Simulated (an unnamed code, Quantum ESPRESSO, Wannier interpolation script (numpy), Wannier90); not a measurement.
# Berry curvature and Hall response of free-standing square Cr monolayer, spacing 2.432 A, part 3 of 3

How large a transverse current does the Berry curvature of free-standing square Cr monolayer, spacing 2.432 A drive, and how does it follow the filling?

Quantum ESPRESSO and Wannier90; PBEsol, plane waves, spinors with spin–orbit coupling; Wannier interpolation.

So far. Step 2 (SCF on spinors): The run ends ferromagnetic, in the typed pattern.

## 9. Sums over the zone

Level of this step: Wannier interpolation of PBEsol plane-wave DFT on spinors with spin-orbit coupling, PseudoDojo norm-conserving fully relativistic potentials; rigid bands, intrinsic parts; majority spin along the axis (Wannier interpolation script (numpy)).

Now the model is summed over the zone. Several meshes show the convergence; the finer ones use the symmetry of the state to skip equivalent points.

A script takes Wannier90's subspace and gauge as they are, with no iterations of its own, and reads the exact spin matrices. Pairs of states closer than 0.02 eV are damped in the spin and orbital sums (the key broadening serves the optics alone). Meshes are rounded to multiples of the Wannier mesh, and the results are averaged over the point group, which imposes its zeros and equalities. The key l_leaves_out drops the listed p shells from the orbital operator. The cell holds 14.0 Å along the normal, vacuum included. Logs give S/cm of that cell; tables and results give the sheet's conductance, and components with a current or field along the normal have no meaning. The axis is that of the majority spin, which the programs print as a positive magnetization.

berry.in reads:

```
seed = w
model = wannier90
reduce_mesh = true
fermi_energy = -0.99907
temperature = 300
threads = 2
electrons = 6
moments = 0.000 0.000 1.919
meshes = 66 66 1  144 144 1  216 216 1
outer_window = -6.55 27.64
frozen_window = -6.55 2.0
l_leaves_out = 2  # p shells of the metals
broadening = 0.2
plane = -0.5 -0.5 -0.0  1 0 0  0 1 0
plane_points = 61
node_window = 0.2
node_mesh = 14
```

Command:

```sh
> python berry.py berry.in
```

The program printed:

```text
Wannier interpolation of Berry-phase quantities

 bands 81, functions 18, k-points 36 (6 6 1), neighbours 6
 states in the outer window: 48 to 80; frozen: 9 to 13
 subspace: Omega_I = 17.7594 A^2 [...]; least singular value of the projections 7.20e-04; [...]; share on the trial orbitals 0.9691
 total spread 28.4689 A^2
   n      centre (A)                     spread (A^2)
   1    0.0000    0.0000    7.0000     2.2192
   2    0.0000    0.0000    7.0000     2.2927
   3    0.0000    0.0000    7.0000     2.8462
   4    0.0000    0.0000    7.0000     2.5440
   5    0.0000    0.0000    6.9999     2.6965
   6    0.0000    0.0000    7.0000     3.0370
[...]
sums are averaged over 16 operations of the point group (8 with time reversal)
 Fermi level of the model for 6 electrons at 300 K: -1.0424 eV (-43 meV from the typed one)
 model ready after 1 s

 anomalous Hall conductivity at the Fermi level (S/cm)
   mesh            T = 0: yz          zx          xy    |  T: yz          zx          xy       seconds   points summed
   66   66    1          0.0         0.0       -74.1  |         0.0         0.0       -58.5       1.2      4356
  144  144    1          0.0         0.0       -65.0  |         0.0         0.0       -60.4       0.9      3276
  216  216    1          0.0         0.0       -75.1  |         0.0         0.0       -58.0       1.8      6840
 mesh 66 66 1: spin Hall z:xy x:yz y:zx       2.8       0.8     -29.8; orbital     924.2    -211.6      61.7; Nernst   0.000   0.000  -0.134
 mesh 144 144 1: spin Hall z:xy x:yz y:zx       3.1       0.8     -28.7; orbital     922.8    -211.5      61.8; Nernst   0.000   0.000  -0.088
 mesh 216 216 1: spin Hall z:xy x:yz y:zx       3.6       0.8     -29.6; orbital     923.3    -211.6      61.7; Nernst   0.000   0.000  -0.158
 largest part removed by the averaging on the shifted mesh 66 66 1 (noise of model and mesh): ahc 0, shc 0, ohc 5

 at the Fermi level, T = 300 K: states below 6.000, density of states 2.055 /eV a cell
 anomalous Nernst conductivity yz zx xy (A/(m K)):     0.000     0.000    -0.158
 plasma energies xx yy zz (eV):    3.607    3.607    0.000
 spin moment of the model (muB):    0.000    0.000    2.420
 orbital moment about the atoms (muB):   0.0000   0.0000  -0.0082
 spin Hall conductivity ((hbar/e) S/cm); rows current, columns field
   x         0.0        0.0        0.0
             0.0        0.0        0.8
             0.0       29.6        0.0
   y         0.0        0.0       -0.8
             0.0        0.0        0.0
           -29.6        0.0        0.0
   z         0.0        3.6        0.0
            -3.6        0.0        0.0
             0.0        0.0        0.0
 orbital (atom-centred) Hall conductivity ((hbar/e) S/cm); rows current, columns field
   x         0.0        0.0        0.0
             0.0        0.0     -211.6
             0.0      -61.7        0.0
   y         0.0        0.0      211.6
             0.0        0.0        0.0
            61.7        0.0        0.0
   z         0.0      923.3        0.0
          -923.3        0.0        0.0
             0.0        0.0        0.0
[...]
curvature map on 61 x 61 points: largest |Omega| x y z (A^2)        0.0        0.1       25.0

 touching points of neighbouring bands within 0.2 eV: 7 found (0 s; the search isn't exhaustive)
    k (fractional)              lower band  E-EF (eV)  Chern number
   0.1389  -0.2577   0.0000        7       0.138 line or unresolved
  -0.3138   0.1738   0.0000        6      -0.070 line or unresolved
   0.1713  -0.3095   0.0000        6      -0.055 line or unresolved
  -0.2810  -0.1528   0.0000        6       0.045 line or unresolved
  -0.1509  -0.2798   0.0000        6       0.048 line or unresolved
   0.1711   0.3091   0.0000        6      -0.054 line or unresolved
   0.2979   0.1644   0.0000        6      -0.016 line or unresolved

 done after 6 s
```

The job ended after 6.5 s (2 threads of Arm Neoverse V2, shared host; peak memory 0.16 GiB).

Counting electrons on the dense mesh moves the Fermi energy by -43 meV from the typed one; the mesh and smearing of the self-consistent run and the miss of the model all enter. All sums of the script use the moved value.

The model follows the run's bands within 1.5 eV of the Fermi energy to 27 meV r.m.s. and 155 meV at worst, inside the 50 and 400 meV that were set as limits.

On the meshes from coarse to fine the Hall conductance at 300 K reads -0.212, -0.218 and -0.210 e²/h. The last step changes it by about 4 %.

On the meshes from coarse to fine the spin Hall component z:xy at 300 K reads 0.010, 0.011 and 0.013 (hbar/e) e²/h. The value is small, and the last step changes it by about 0.002.

T = 300 K, mesh [216, 216, 1]. The anomalous Hall conductivity, xy by shift of the Fermi energy, zero at the neutral filling:

```
shift of the Fermi energy (eV)  anomalous Hall conductivity, xy (e²/h)
                         -1.50                                   0.748
                         -1.40                                   0.342
                         -1.35                                   0.226
                         -1.25                                   0.098
                         -1.20                                   0.078
                         -1.10                                   0.115
                         -1.00                                   0.275
                         -0.95                                   0.318
                         -0.85                                   0.305
                         -0.75                                   0.401
                         -0.70                                   0.713
                         -0.60                                   0.624
                         -0.55                                   0.522
                         -0.45                                   0.107
                         -0.35                                  -0.344
                         -0.30                                  -0.666
                         -0.20                                   -1.11
                         -0.10                                  -0.288
                         -0.05                                  -0.233
                          0.00                                   -0.21
                          0.05                                  -0.142
                          0.10                                  -0.367
                          0.20                                   -1.21
                          0.30                                  -0.648
                          0.35                                  -0.688
                          0.45                                  -0.242
                          0.55                                  -0.254
                          0.60                                   -0.33
                          0.70                                   -0.19
                          0.75                                   0.085
                          0.85                                   0.072
                          0.95                                  -0.041
                          1.00                                  -0.029
                          1.10                                   0.001
                          1.20                                   0.031
                          1.25                                   -0.01
                          1.35                                  -0.082
                          1.40                                  -0.077
                          1.50                                  -0.111
```

T = 300 K, mesh [216, 216, 1]. The spin Hall conductivity, z:xy by shift of the Fermi energy, zero at the neutral filling:

```
shift of the Fermi energy (eV)  spin Hall conductivity, z:xy ((hbar/e) e²/h)
                         -1.50                                        -0.371
                         -1.40                                        -0.181
                         -1.35                                        -0.126
                         -1.25                                         -0.08
                         -1.20                                         -0.07
                         -1.10                                        -0.065
                         -1.00                                        -0.123
                         -0.95                                        -0.151
                         -0.85                                        -0.159
                         -0.75                                         -0.21
                         -0.70                                        -0.304
                         -0.60                                        -0.242
                         -0.55                                        -0.222
                         -0.45                                        -0.197
                         -0.35                                        -0.198
                         -0.30                                        -0.336
                         -0.20                                        -0.525
                         -0.10                                        -0.148
                         -0.05                                        -0.066
                          0.00                                         0.013
                          0.05                                         0.142
                          0.10                                         0.315
                          0.20                                          0.48
                          0.30                                         0.031
                          0.35                                        -0.109
                          0.45                                        -0.016
                          0.55                                         0.133
                          0.60                                         0.269
                          0.70                                         0.357
                          0.75                                         0.209
                          0.85                                         0.084
                          0.95                                         0.021
                          1.00                                         0.009
                          1.10                                        -0.012
                          1.20                                        -0.024
                          1.25                                        -0.017
                          1.35                                        -0.017
                          1.40                                        -0.018
                          1.50                                        -0.028
```

Sign(Ω) log10(1 + |Ω|/Å²), Ω along z of the filled states over k along [1.0, 0.0, 0.0] and k along [0.0, 1.0, 0.0].

Ten even steps from '0' (-0.27) to '9' (0.53), each cell a mean:
```
333333333237545545732333333333
333333333477455554774333333333
333332333465579975564333233333
333322534444568865444435223333
333344443333344443333344443333
333344433212333333212333443333
333444333322333333223333444333
157544312222333333222213445751
576544333322233332223333445675
444554333332222222233333455444
555995333333210012333333599555
555995333333210012333333599555
444554333332222222233333455444
576544333322233332223333445675
157544312222333333222213445751
333444333322333333223333444333
333344333212333333212334443333
333344443333344443333344443333
333322534444568865444435223333
333332333465579975564333233333
333333333477455554774333333333
333333333237545545732333333333
```
Columns: k along [1.0, 0.0, 0.0] from -0.5 to 0.5; rows upwards: k along [0.0, 1.0, 0.0] from -0.5 to 0.5.

## 10. A check by hand

The log gives -58.0 S/cm for a cell 14.00 Å high. A sheet's conductance is that value times the height: -58.0 S/cm × 14.00×10⁻⁸ cm = -0.813×10⁻⁵ S. One quantum is e²/h = 3.874×10⁻⁵ S, so the sheet carries -0.210 e²/h, whatever the vacuum.

## 11. Summary of results

* state: ferromagnetic
* anomalous Hall conductivity at 300 K, σ_xy: -0.21 e²/h
* anomalous Nernst conductivity at 300 K: -0.22 nA/K, in doubt
* spin Hall conductivity z:xy (spin:current,field) at 300 K: 0.013 (hbar/e) e²/h
* Wannier functions: 18, miss along the path 27 meV r.m.s. near the Fermi energy

**Reading.** At 300 K the intrinsic Hall conductivity of the sheet is -0.21 e²/h. The spin Hall conductivity z:xy is 0.013 (hbar/e) e²/h. In doubt: the Nernst value (not converged in the mesh). A shift of the Fermi energy by ±0.1 eV moves the largest component between -0.367 and -0.142 e²/h, so doping, disorder or another functional can change it much. The curvature on the map reaches about 25 Å². In the results only the spin Hall component with the spin along the moments is given; where spin–orbit splittings are small, it also hangs on the damping of close pairs (0.02 eV here). Only the intrinsic part is computed; wherever there are carriers, scattering adds side-jump and skew parts of either sign. The typed magnetic state was kept; it was not shown to be the lowest, and a real sample may order otherwise. The atoms were not relaxed.

[Logs and program files are shortened in this print: banners, set-up blocks, solver, clock and traceback lines can be left out without a mark of their own.]

[Logs are printed without paths, hosts, clocks, repeated set-up lines and the standing remarks that a program may print on its own settings, such as how far it seeks lower states.]

[Hosts, paths, dates, database ids (printed as entryN), source tags and the programs' standing remarks are cut or masked in the printed files.]

[Where a cell is said to come from a database of computed structures, the database is the Materials Project.]

[Lattice constants of own cells that a recipe calls measured were typed without a cited source.]

[This study's Quantum ESPRESSO runs used version 7.5.]
